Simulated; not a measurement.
# A low-energy model for MoBr2 (1T sheet): bands, U and J, part 2 of 2

Aim: U, U′ and J for the Mo t2g shell of MoBr2 (1T sheet).

Non-magnetic PBEsol, then constrained RPA, plane waves, PAW.

So far. Step 3 (Constrained RPA: Mo t2g, bands v2 to c1, 6×6×1 mesh …): On the Mo t2g shell, screening brings the on-site interaction from 9.9 eV down to U = 2.37 eV.

### 4. Constrained RPA: Mo d, bands v2 to c3, 6×6×1 mesh, medium accuracy

Level of this step: constrained RPA on PBEsol, plane waves, PAW.

File input.yaml:

```yaml
crystal:
  lattice:
    - [0.0, 2.33236136, 2.33236136]
    - [2.33236136, -2.33236136, 0.0]
    - [17.46662, 17.46662, -17.46662]
  atoms:
    - { symbol: Mo, position: [0.0, 0.0, 0.3177617107] }
    - { symbol: Br, position: [0.3333333333, 0.6666666667, 0.3760534074] }
    - { symbol: Br, position: [0.6666666667, 0.3333333333, 0.259470014] }
  periodic: [true, true, false]
kpoints:
  mp_grid: { grid: [12, 12, 1] }
hamiltonian:
  xc: pbesol
scf:
  occupations: { method: gaussian, width: 0.08 }
  n_extra_bands: 19
  max_iter: 150
  lower_state_search: "off"
output:
  crpa:
    kmesh: [6, 6, 1]
    target_bands: [v2, c3]
    projections: [{ species: Mo, l: d, shell: 4 }]
  local_orbitals:
    kmesh: [12, 12, 1]
    orbitals: [{ species: Mo, l: d, shell: 4 }]
    window: { bands: [v2, c3] }
    seedname: lo
```

Run with:

```sh
> dft run input.yaml --threads 4 --pin off --max-ram 14745MiB --backend cpu --events-out ev --progress --plain --runs-dir out
```

Numbers of over 12 decimals in the logs are rounded to 6 here.

The program printed:

```text
[...]
Crystal: 3 atoms, lattice volume = 285.050 Å³
Basis set: ecut = 420 eV, 5693 PW (Γ)
Bands: 33, of which v1, the nominal top of the filled ones, is band 14 counted from 1 (13 counted from 0)
Symmetry: 12 space group operations
[...]
k-points: 19 of 144
[...]
SCF iter   1: F=—  HF=-10370.864673 eV  |F-HF|=—  |Δ(HF+E_count)|=         —  Δρ=2.51e-3  dr2=4.94e-2  ethr=1.77e-3  ⟨swp⟩=13.3  Hψ=5621  notcnv=0  defer=156
[...]
SCF iter   7: F=-10370.858339 eV  HF=-10370.858339 eV  |F-HF|=1.06e-8  |Δ(HF+E_count)|=   3.08e-7  Δρ=1.94e-6  dr2=8.08e-9  ethr=3.57e-10  ⟨swp⟩=21.7  Hψ=5835  notcnv=0
SCF 1 converged in 7 iterations: F = -10370.858339 eV  dr2 = 8.08e-9
[...]
cRPA screening: q 1/36
cRPA screening: q 2/36
cRPA screening: q 8/36 (q-point 3)
cRPA screening: q 14/36 (q-point 4)
cRPA screening: q 17/36 (q-point 8)
cRPA screening: q 23/36 (q-point 9)
cRPA screening: q 35/36 (q-point 15)
SCF converged after 7 iterations
Free energy (F): -10370.858339 eV
[...]
Internal energy: -10370.849737 eV  (E = F + TS)
E sigma→0 (E₀):  -10370.854038 eV
Entropy (-TS):   -0.008602 eV (-2.867 meV/atom)
Fermi energy:    -3.663074 eV
[...]
--- Band table (eV; the first three rows and the last of 19) ---
  k-point 0: bands = [... 10 lower, -6.1735, -6.1735, -5.7696, -4.6719, -4.6719, -2.5407, -2.5407, -1.0973, ... 15 higher]
  k-point 1: bands = [... 10 lower, -6.8856, -6.4003, -5.6261, -4.6154, -4.4590, -2.7810, -2.5389, -0.8190, ... 15 higher]
  k-point 2: bands = [... 10 lower, -7.9954, -6.7969, -5.5928, -4.5423, -4.0663, -3.0043, -2.4984, -0.2617, ... 15 higher]
  k-point 18: bands = [... 10 lower, -9.2106, -9.2106, -4.1598, -4.1598, -3.2958, -2.0381, -2.0381, 1.1661, ... 15 higher]
  the weakly bound empty levels are not read free of the cell's end (no_gap_told)
[...]
bands read: the sum over 34 bands ends inside a degenerate multiplet in 1 slot, whose members it reads at an even weight; the widest, k=0: bands 34 to 35 (counted from 1) at 1/2 each
  χ-basis size per q: N_G = 1015..1053
[...]
Site 0, 4D, 5 of 5 d orbitals (Wannier functions 1, 2, 3, 4, 5; wannier90's mr 1, 2, 3, 4, 5):
      screened: U = 3.4193 eV, U' = 2.8659 eV, J = 0.2555 eV
      screened d-shell averages: U_bar = F0 = 2.9766 eV, J_bar = 0.3662 eV
      screened, to within: U = 8.1e-3 eV, U' = 8.1e-3 eV, J = 4.0e-4 eV
      screened d-shell averages, to within: U_bar = 7.4e-3 eV, J_bar = 5.8e-4 eV
      bare: V = 10.6499 eV, V' = 9.8569 eV, J = 0.3526 eV
      bare d-shell averages: V_bar = F0 = 10.0155 eV, J_bar = 0.5112 eV
[...]
```

Wall time 1.9 min (4 threads of Arm Neoverse V1, shared host); peak memory 1.8 GiB.

Numbers from this step:

```yaml
u: 3.419 eV
u_prime_inter_orbital: 2.866 eV
j: 0.2555 eV
bare_v: 10.65 eV
bare_j: 0.3526 eV
stated_bound_on_u: 0.008090 eV
u_over_bare_v: 0.3211
electrons_in_the_window: 4.000
head_of_the_constrained_inverse_dielectric_matrix: 0.6557
least_eigenvalue_of_the_projection_s_overlap: 0.5411
target_functions: 5
bands_in_the_sums: 34
r_m_s_miss_of_the_model_bands: 0.003771 eV
width_of_the_target_bands: 5.089 eV
weight_of_the_projected_orbitals_in_the_window: 0.7446
```

On the Mo d shell, screening brings the on-site interaction from 10.6 eV down to U = 3.42 eV.

Kanamori averages over each shell's functions. Crpa shells, by row:

```csv
site,element,shell,orbitals,U (eV),U' (eV),J (eV),bare V (eV),bare V' (eV),bare J (eV),bound on U (eV)
1,Mo,4D,5,3.419,2.866,0.2555,10.65,9.857,0.3526,0.00809
```

Density-density elements U_iijj, eV. U matrix, by row:

```csv
orbital,Mo1 dz2,Mo1 dxz,Mo1 dyz,Mo1 dx2-y2,Mo1 dxy
Mo1 dz2,3.229,2.933,2.933,2.648,2.741
Mo1 dxz,2.933,3.546,2.933,2.805,2.933
Mo1 dyz,2.933,2.933,3.546,2.805,2.933
Mo1 dx2-y2,2.648,2.805,2.805,3.229,2.997
Mo1 dxy,2.741,2.933,2.933,2.997,3.546
```

Exchange elements U_ijji, eV. J matrix, by row:

```csv
orbital,Mo1 dz2,Mo1 dxz,Mo1 dyz,Mo1 dx2-y2,Mo1 dxy
Mo1 dz2,-,0.205,0.205,0.29,0.284
Mo1 dxz,0.205,-,0.292,0.258,0.292
Mo1 dyz,0.205,0.292,-,0.258,0.292
Mo1 dx2-y2,0.29,0.258,0.258,-,0.178
Mo1 dxy,0.284,0.292,0.292,0.178,-
```

Projected local orbitals of the target window. Electronic bands along the path, in eV, zero at the Fermi level; # counts the bands kept:

```csv
point,#1,#2,#3,#4,#5
Γ,-2.11,-1.01,-1.01,1.12,1.12
halfway,-2.16,-0.59,0.01,0.88,1.26
M,-2.80,0.83,0.98,1.45,2.29
halfway,-1.75,0.41,0.72,1.12,2.18
K,-0.50,-0.50,0.37,1.62,1.62
halfway,-1.45,-1.15,0.41,0.84,1.42
Γ,-2.11,-1.01,-1.01,1.12,1.12
```

The same for Kohn-Sham, solved directly:

```csv
point,#1,#2,#3,#4,#5
Γ,-2.11,-1.01,-1.01,1.12,1.12
M,-2.80,0.83,0.98,1.45,2.29
K,-0.50,-0.50,0.37,1.62,1.62
Γ,-2.11,-1.01,-1.01,1.12,1.12
```

The first set of electronic bands as a text plot (rows in eV):

```
    2.2 |                 ***********
    2.0 |                            ***   *******
    1.8 |               **              *         **
    1.5 |             **  ****          ***
    1.3 |         ********    **     ***   **       **
    1.1 |*********  **          *****        *****    ***  ******
    0.9 |   **    **      ********                *********  ***
    0.7 |     ****      ****    *****        *******       **
    0.5 |             ****         * ****  **       **
    0.3 |           **              *    **
    0.1 |         **  **             *                ***
   -0.2 |       **                    **
   -0.4 |           **                  *  **            **
   -0.6 |     **  **                     **  **            **
   -0.8 |   **  **                      *  **
   -1.0 |*******                      **     *****    ***********
   -1.2 |                            *            ****
   -1.4 |                           *               **
   -1.6 |                                             ***
   -1.8 |   ****                   *                     ****
   -2.1 |***    ****              *                          ****
   -2.3 |           **          **
   -2.5 |             **       *
   -2.7 |               *******
         Γ                   M           K                      Γ
```

Onsite levels, by row:

```csv
orbital,level less Fermi level (eV)
Mo1 dz2,1.318
Mo1 dxz,-0.5464
Mo1 dyz,-0.5464
Mo1 dx2-y2,1.318
Mo1 dxy,-0.5464
```

Largest distinct elements between sites. Hoppings, by row:

```csv
from,to,cell,distance (Å),t (eV)
Mo1 dyz,Mo1 dyz,1 0 0,3.298,-0.71
Mo1 dx2-y2,Mo1 dx2-y2,0 -1 0,3.298,-0.2125
Mo1 dz2,Mo1 dz2,1 0 0,3.298,-0.1595
Mo1 dx2-y2,Mo1 dx2-y2,0 2 0,6.597,0.141
Mo1 dxy,Mo1 dz2,2 1 0,5.713,0.0988
Mo1 dz2,Mo1 dz2,-2 -2 0,6.597,0.0954
Mo1 dx2-y2,Mo1 dz2,1 1 0,3.298,0.0919
Mo1 dxz,Mo1 dxy,-1 0 0,3.298,0.0907
Mo1 dx2-y2,Mo1 dyz,-1 -2 0,5.713,-0.0856
Mo1 dx2-y2,Mo1 dz2,-2 -2 0,6.597,-0.0789
Mo1 dz2,Mo1 dxy,0 -2 0,6.597,0.0696
Mo1 dyz,Mo1 dxy,1 0 0,3.298,0.0623
```

### 5. Constrained RPA: Mo t2g + anion p, bands v8 to c1, 6×6×1 mesh, medium accuracy

input.yaml, the sections that differ from step 4:

```yaml
output:
  crpa:
    kmesh: [6, 6, 1]
    target_bands: [v8, c1]
    projections:
      - { species: Mo, l: d, shell: 4, orbitals: [dxz, dyz, dxy] }
      - { species: Br, l: p, shell: 4 }
  local_orbitals:
    kmesh: [12, 12, 1]
    orbitals:
      - { species: Mo, l: d, shell: 4, orbitals: [dxz, dyz, dxy] }
      - { species: Br, l: p, shell: 4 }
    window: { bands: [v8, c1] }
    seedname: lo
# crystal, kpoints, hamiltonian, scf: as in step 4
```

The program printed:

```text
[...]
Crystal: 3 atoms, lattice volume = 285.050 Å³
Basis set: ecut = 420 eV, 5693 PW (Γ)
Bands: 33, of which v1, the nominal top of the filled ones, is band 14 counted from 1 (13 counted from 0)
Symmetry: 12 space group operations
[...]
k-points: 19 of 144
[...]
SCF iter   1: F=—  HF=-10370.864673 eV  |F-HF|=—  |Δ(HF+E_count)|=         —  Δρ=2.51e-3  dr2=4.94e-2  ethr=1.77e-3  ⟨swp⟩=13.3  Hψ=5621  notcnv=0  defer=156
[...]
SCF iter   7: F=-10370.858339 eV  HF=-10370.858339 eV  |F-HF|=1.06e-8  |Δ(HF+E_count)|=   3.08e-7  Δρ=1.94e-6  dr2=8.08e-9  ethr=3.57e-10  ⟨swp⟩=21.7  Hψ=5835  notcnv=0
SCF 1 converged in 7 iterations: F = -10370.858339 eV  dr2 = 8.08e-9
[...]
cRPA screening: q 1/36
cRPA screening: q 2/36
cRPA screening: q 6/36 (q-point 3)
cRPA screening: q 10/36 (q-point 4)
cRPA screening: q 12/36 (q-point 8)
cRPA screening: q 14/36 (q-point 9)
cRPA screening: q 18/36 (q-point 10)
cRPA screening: q 22/36 (q-point 11)
cRPA screening: q 26/36 (q-point 12)
cRPA screening: q 28/36 (q-point 15)
cRPA screening: q 30/36 (q-point 16)
cRPA screening: q 34/36 (q-point 17)
cRPA screening: q 36/36 (q-point 22)
SCF converged after 7 iterations
Free energy (F): -10370.858339 eV
[...]
Internal energy: -10370.849737 eV  (E = F + TS)
E sigma→0 (E₀):  -10370.854038 eV
Entropy (-TS):   -0.008602 eV (-2.867 meV/atom)
Fermi energy:    -3.663074 eV
[...]
--- Band table (eV; the first three rows and the last of 19) ---
  k-point 0: bands = [... 10 lower, -6.1735, -6.1735, -5.7696, -4.6719, -4.6719, -2.5407, -2.5407, -1.0973, ... 15 higher]
  k-point 1: bands = [... 10 lower, -6.8856, -6.4003, -5.6261, -4.6154, -4.4590, -2.7810, -2.5389, -0.8190, ... 15 higher]
  k-point 2: bands = [... 10 lower, -7.9954, -6.7969, -5.5928, -4.5423, -4.0663, -3.0043, -2.4984, -0.2617, ... 15 higher]
  k-point 18: bands = [... 10 lower, -9.2106, -9.2106, -4.1598, -4.1598, -3.2958, -2.0381, -2.0381, 1.1661, ... 15 higher]
  the weakly bound empty levels are not read free of the cell's end (no_gap_told)
[...]
χ-basis size per q: N_G = 1015..1053
[...]
Each shell's averages of U are screened by what lies outside the whole window alone: parameters of one model of all the shells.
    Site 0, 4D, 3 of 5 d orbitals (Wannier functions 1, 2, 3; wannier90's mr 2, 3, 5):
      screened: U = 2.8016 eV, U' = 2.1746 eV, J = 0.2895 eV
      screened, to within: U = 4.4e-3 eV, U' = 4.4e-3 eV, J = 4.5e-4 eV
      bare: V = 11.5856 eV, V' = 10.6692 eV, J = 0.4376 eV
    Site 1, 4P, 3 of 3 p orbitals (Wannier functions 4, 5, 6; wannier90's mr 1, 2, 3):
      screened: U = 4.0291 eV, U' = 3.1262 eV, J = 0.3765 eV
      screened, to within: U = 7.7e-3 eV, U' = 7.7e-3 eV, J = 6.7e-4 eV
      bare: V = 11.7009 eV, V' = 10.2393 eV, J = 0.5956 eV
    Site 2, 4P, 3 of 3 p orbitals (Wannier functions 7, 8, 9; wannier90's mr 1, 2, 3):
      screened: U = 4.0291 eV, U' = 3.1262 eV, J = 0.3765 eV
      screened, to within: U = 7.7e-3 eV, U' = 7.7e-3 eV, J = 6.7e-4 eV
      bare: V = 11.7009 eV, V' = 10.2393 eV, J = 0.5956 eV
[...]
```

Wall time 4.1 min (4 threads); peak memory 1.9 GiB; 16 min of CPU time.

This step gave:

| Item | Value |
| --- | --- |
| U | 2.802 eV |
| U prime (inter-orbital) | 2.175 eV |
| J | 0.2895 eV |
| bare V | 11.59 eV |
| bare J | 0.4376 eV |
| stated bound on U | 0.004398 eV |
| U over bare V | 0.2418 |
| electrons in the window | 16.00 |
| head of the constrained inverse dielectric matrix | 0.5744 |
| least eigenvalue of the projection's overlap | 0.4528 |
| target functions | 9 |
| bands in the sums | 30 |
| r.m.s. miss of the model bands | 0.007804 eV |
| width of the target bands | 9.061 eV |
| weight of the projected orbitals in the window | 0.9600 |

On the Mo t2g shell, screening brings the on-site interaction from 11.6 eV down to U = 2.80 eV.

Kanamori averages over each shell's functions. Crpa shells, by row:

```csv
site,element,shell,orbitals,U (eV),U' (eV),J (eV),bare V (eV),bare V' (eV),bare J (eV),bound on U (eV)
1,Mo,4D,3,2.802,2.175,0.2895,11.59,10.67,0.4376,0.004398
2,Br,4P,3,4.029,3.126,0.3765,11.7,10.24,0.5956,0.007677
3,Br,4P,3,4.029,3.126,0.3765,11.7,10.24,0.5956,0.007677
```

Projected local orbitals of the target window. Electronic bands along the path, in eV, zero at the Fermi level; # counts the bands kept:

```csv
point,#5,#6,#7,#8,#9
Γ,-2.51,-2.51,-2.11,-1.01,-1.01
halfway,-4.50,-3.43,-2.16,-0.59,0.01
M,-4.98,-3.72,-2.80,0.83,0.98
halfway,-5.24,-4.98,-1.75,0.41,0.72
K,-5.55,-5.55,-0.50,-0.50,0.37
halfway,-4.59,-4.18,-1.45,-1.15,0.41
Γ,-2.51,-2.51,-2.11,-1.01,-1.01
```

The same for Kohn-Sham, solved directly:

```csv
point,#5,#6,#7,#8,#9
Γ,-2.51,-2.51,-2.11,-1.01,-1.01
M,-4.98,-3.72,-2.80,0.83,0.98
K,-5.55,-5.55,-0.50,-0.50,0.37
Γ,-2.51,-2.51,-2.11,-1.01,-1.01
```

The first set of electronic bands as a text plot (rows in eV, shown from -8.0 to 1.0 only):

```
    0.8 |               *************        *****
    0.4 |           ******        ** ********     ****
    0.0 |         **  **            **                ***
   -0.3 |     ****  **                *******            **
   -0.7 |   **  ****                    *  ****            **
   -1.1 |*******                     ***     ********************
   -1.5 |                           *               **
   -1.8 |   ******                **                  **********
   -2.2 |***      ****          **                              *
   -2.6 |***          ****    **                             ****
   -2.9 | ******          ****                             *****
   -3.3 |   **  ****                                     **
   -3.7 |           ***********                       ***  **
   -4.1 |     **               *                    **   **
   -4.4 |*************          **                ***************
   -4.8 |         **  **************           *****  *****
   -5.2 |***    **  ********  **** *****     *****  **          *
   -5.6 |   **                    *** *********   **  ***  *****
   -5.9 |     ******  ******   *********************     **
   -6.3 |         ****      ***       **   **       *****
   -6.7 |         ******             ***************  ***
   -7.1 |     ****    ***************   *****  ***       **
   -7.4 |*****                      ****     **            ******
   -7.8 |               ****    ****
         Γ                   M           K                      Γ
```

### 6. Constrained RPA: Mo d + anion p, bands v8 to c3, 6×6×1 mesh, medium accuracy

input.yaml, the sections that differ from step 5:

```yaml
output:
  crpa:
    kmesh: [6, 6, 1]
    target_bands: [v8, c3]
    projections: [{ species: Mo, l: d, shell: 4 }, { species: Br, l: p, shell: 4 }]
  local_orbitals:
    kmesh: [12, 12, 1]
    orbitals: [{ species: Mo, l: d, shell: 4 }, { species: Br, l: p, shell: 4 }]
    window: { bands: [v8, c3] }
    seedname: lo
# crystal, kpoints, hamiltonian, scf: as in step 5
```

The program printed:

```text
[...]
Crystal: 3 atoms, lattice volume = 285.050 Å³
Basis set: ecut = 420 eV, 5693 PW (Γ)
Bands: 33, of which v1, the nominal top of the filled ones, is band 14 counted from 1 (13 counted from 0)
Symmetry: 12 space group operations
[...]
k-points: 19 of 144
[...]
SCF iter   1: F=—  HF=-10370.864673 eV  |F-HF|=—  |Δ(HF+E_count)|=         —  Δρ=2.51e-3  dr2=4.94e-2  ethr=1.77e-3  ⟨swp⟩=13.3  Hψ=5621  notcnv=0  defer=156
[...]
SCF iter   7: F=-10370.858339 eV  HF=-10370.858339 eV  |F-HF|=1.06e-8  |Δ(HF+E_count)|=   3.08e-7  Δρ=1.94e-6  dr2=8.08e-9  ethr=3.57e-10  ⟨swp⟩=21.7  Hψ=5835  notcnv=0
SCF 1 converged in 7 iterations: F = -10370.858339 eV  dr2 = 8.08e-9
[...]
cRPA screening: q 1/36
cRPA screening: q 2/36
cRPA screening: q 6/36 (q-point 3)
cRPA screening: q 10/36 (q-point 4)
cRPA screening: q 12/36 (q-point 8)
cRPA screening: q 14/36 (q-point 9)
cRPA screening: q 18/36 (q-point 10)
cRPA screening: q 22/36 (q-point 11)
cRPA screening: q 26/36 (q-point 12)
cRPA screening: q 28/36 (q-point 15)
cRPA screening: q 30/36 (q-point 16)
cRPA screening: q 34/36 (q-point 17)
cRPA screening: q 36/36 (q-point 22)
SCF converged after 7 iterations
Free energy (F): -10370.858339 eV
[...]
Internal energy: -10370.849737 eV  (E = F + TS)
E sigma→0 (E₀):  -10370.854038 eV
Entropy (-TS):   -0.008602 eV (-2.867 meV/atom)
Fermi energy:    -3.663074 eV
[...]
--- Band table (eV; the first three rows and the last of 19) ---
  k-point 0: bands = [... 10 lower, -6.1735, -6.1735, -5.7696, -4.6719, -4.6719, -2.5407, -2.5407, -1.0973, ... 15 higher]
  k-point 1: bands = [... 10 lower, -6.8856, -6.4003, -5.6261, -4.6154, -4.4590, -2.7810, -2.5389, -0.8190, ... 15 higher]
  k-point 2: bands = [... 10 lower, -7.9954, -6.7969, -5.5928, -4.5423, -4.0663, -3.0043, -2.4984, -0.2617, ... 15 higher]
  k-point 18: bands = [... 10 lower, -9.2106, -9.2106, -4.1598, -4.1598, -3.2958, -2.0381, -2.0381, 1.1661, ... 15 higher]
  the weakly bound empty levels are not read free of the cell's end (no_gap_told)
[...]
χ-basis size per q: N_G = 1015..1053
[...]
screened: U = 5.7875 eV, U' = 5.0225 eV, J = 0.3680 eV
      screened, to within: U = 1.9e-2 eV, U' = 1.9e-2 eV, J = 6.0e-4 eV
      bare: V = 13.2753 eV, V' = 12.2580 eV, J = 0.4899 eV
    Site 1, 4P, 3 of 3 p orbitals (Wannier functions 6, 7, 8; wannier90's mr 1, 2, 3):
      screened: U = 6.1717 eV, U' = 5.2303 eV, J = 0.4586 eV
      screened, to within: U = 1.7e-2 eV, U' = 1.7e-2 eV, J = 8.1e-4 eV
      bare: V = 12.3215 eV, V' = 10.9090 eV, J = 0.6863 eV
    Site 2, 4P, 3 of 3 p orbitals (Wannier functions 9, 10, 11; wannier90's mr 1, 2, 3):
      screened: U = 6.1717 eV, U' = 5.2303 eV, J = 0.4586 eV
      screened, to within: U = 1.7e-2 eV, U' = 1.7e-2 eV, J = 8.1e-4 eV
      bare: V = 12.3215 eV, V' = 10.9090 eV, J = 0.6863 eV
[...]
```

It took 5.6 min on 4 threads; peak memory 2 GiB.

This step gave:

```
U                                                 : 5.787 eV
U prime (inter-orbital)                           : 5.023 eV
J                                                 : 0.3680 eV
bare V                                            : 13.28 eV
bare J                                            : 0.4899 eV
stated bound on U                                 : 0.01826 eV
U over bare V                                     : 0.4360
electrons in the window                           : 16.00
head of the constrained inverse dielectric matrix : 0.7724
least eigenvalue of the projection's overlap      : 0.7194
target functions                                  : 11
bands in the sums                                 : 34
r.m.s. miss of the model bands                    : 7.46e-4 eV
width of the target bands                         : 10.37 eV
weight of the projected orbitals in the window    : 0.9532
```

On the Mo d shell, screening brings the on-site interaction from 13.3 eV down to U = 5.79 eV.

Kanamori averages over each shell's functions. Crpa shells, by row:

```csv
site,element,shell,orbitals,U (eV),U' (eV),J (eV),bare V (eV),bare V' (eV),bare J (eV),bound on U (eV)
1,Mo,4D,5,5.787,5.023,0.368,13.28,12.26,0.4899,0.01826
2,Br,4P,3,6.172,5.23,0.4586,12.32,10.91,0.6863,0.01638
3,Br,4P,3,6.172,5.23,0.4586,12.32,10.91,0.6863,0.01638
```

Projected local orbitals of the target window. The electronic bands at the labelled points (eV, zero at the Fermi level; # counts the bands kept):

```csv
point,#5,#6,#7,#8,#9,#10,#11
Γ,-2.51,-2.51,-2.11,-1.01,-1.01,1.12,1.12
halfway,-4.50,-3.43,-2.16,-0.59,0.01,0.88,1.26
M,-4.98,-3.72,-2.80,0.83,0.98,1.45,2.29
halfway,-5.24,-4.98,-1.75,0.41,0.72,1.12,2.18
K,-5.55,-5.55,-0.50,-0.50,0.37,1.62,1.62
halfway,-4.59,-4.18,-1.45,-1.15,0.41,0.84,1.42
Γ,-2.51,-2.51,-2.11,-1.01,-1.01,1.12,1.12
```

The same for Kohn-Sham, solved directly:

```csv
point,#5,#6,#7,#8,#9,#10,#11
Γ,-2.51,-2.51,-2.11,-1.01,-1.01,1.12,1.12
M,-4.98,-3.72,-2.80,0.83,0.98,1.45,2.29
K,-5.55,-5.55,-0.50,-0.50,0.37,1.62,1.62
Γ,-2.51,-2.51,-2.11,-1.01,-1.01,1.12,1.12
```

### 7. The windows together

Times are wall times on 4 threads of Arm Neoverse V1, shared host, good to a factor of about two.

```csv
target,bands,functions,width (eV),bare V (eV),U (eV),U′ (eV),J (eV),U/V,time
Mo t2g,v2–c1,3,3.78,9.93,2.37,1.87,0.23,0.24,70 s
Mo d,v2–c3,5,5.09,10.65,3.42,2.87,0.26,0.32,1.9 min
Mo t2g + anion p,v8–c1,9,9.06,11.59,2.80,2.17,0.29,0.24,4.1 min
Mo d + anion p,v8–c3,11,10.37,13.28,5.79,5.02,0.37,0.44,5.6 min
```

### 8. Summary of results

| Quantity | Value |
| --- | --- |
| Mo t2g | U 2.37 eV, U′ 1.87 eV, J 0.23 eV, bare V 9.9 eV |
| Mo d | U 3.42 eV, U′ 2.87 eV, J 0.26 eV, bare V 10.6 eV |
| Mo t2g + anion p | U 2.80 eV, U′ 2.17 eV, J 0.29 eV, bare V 11.6 eV |
| Mo d + anion p | U 5.79 eV, U′ 5.02 eV, J 0.37 eV, bare V 13.3 eV |
| method | constrained RPA on non-magnetic PBEsol, 6×6×1 mesh, static; search for lower states off |

**Reading.** For Mo t2g, screening cuts the on-site interaction from 9.93 eV to 2.37 eV. U − 2J differs from U′ by +0.04 eV, so the Kanamori relation holds well. U is 0.63 times the width of the target bands. With the window Mo d U becomes 3.42 eV and the bare V 10.65 eV, so U/V goes from 0.24 to 0.32. With the window Mo t2g + anion p U becomes 2.80 eV and the bare V 11.59 eV, so U/V goes from 0.24 to 0.24; the change follows the shape of the functions more than the screening. The parent state is non-magnetic and the interaction static (zero frequency); U depends on the window and the orbitals, so it belongs to this model alone. The bands cross the Fermi level under this constraint, which need not be the crystal's state: magnetic order, correlation or a lattice distortion may open a gap. A window that holds the anion p bands defines a model with explicit ligands; its U belongs to that model and is not the U of DFT+U.

[Paths, hosts, dates, memory and timing lines, banners, echoed tables and standing remarks are left out of the program output.]

[Logs are printed without paths, hosts, clocks, repeated set-up lines and the standing remarks that a program may print on its own settings, such as how far it seeks lower states.]

[Runs of the session that timed out or met a known fault of the program may be left out.]

[Hosts, paths, dates, database ids (printed as entryN), source tags and the programs' standing remarks are cut or masked in the printed files.]
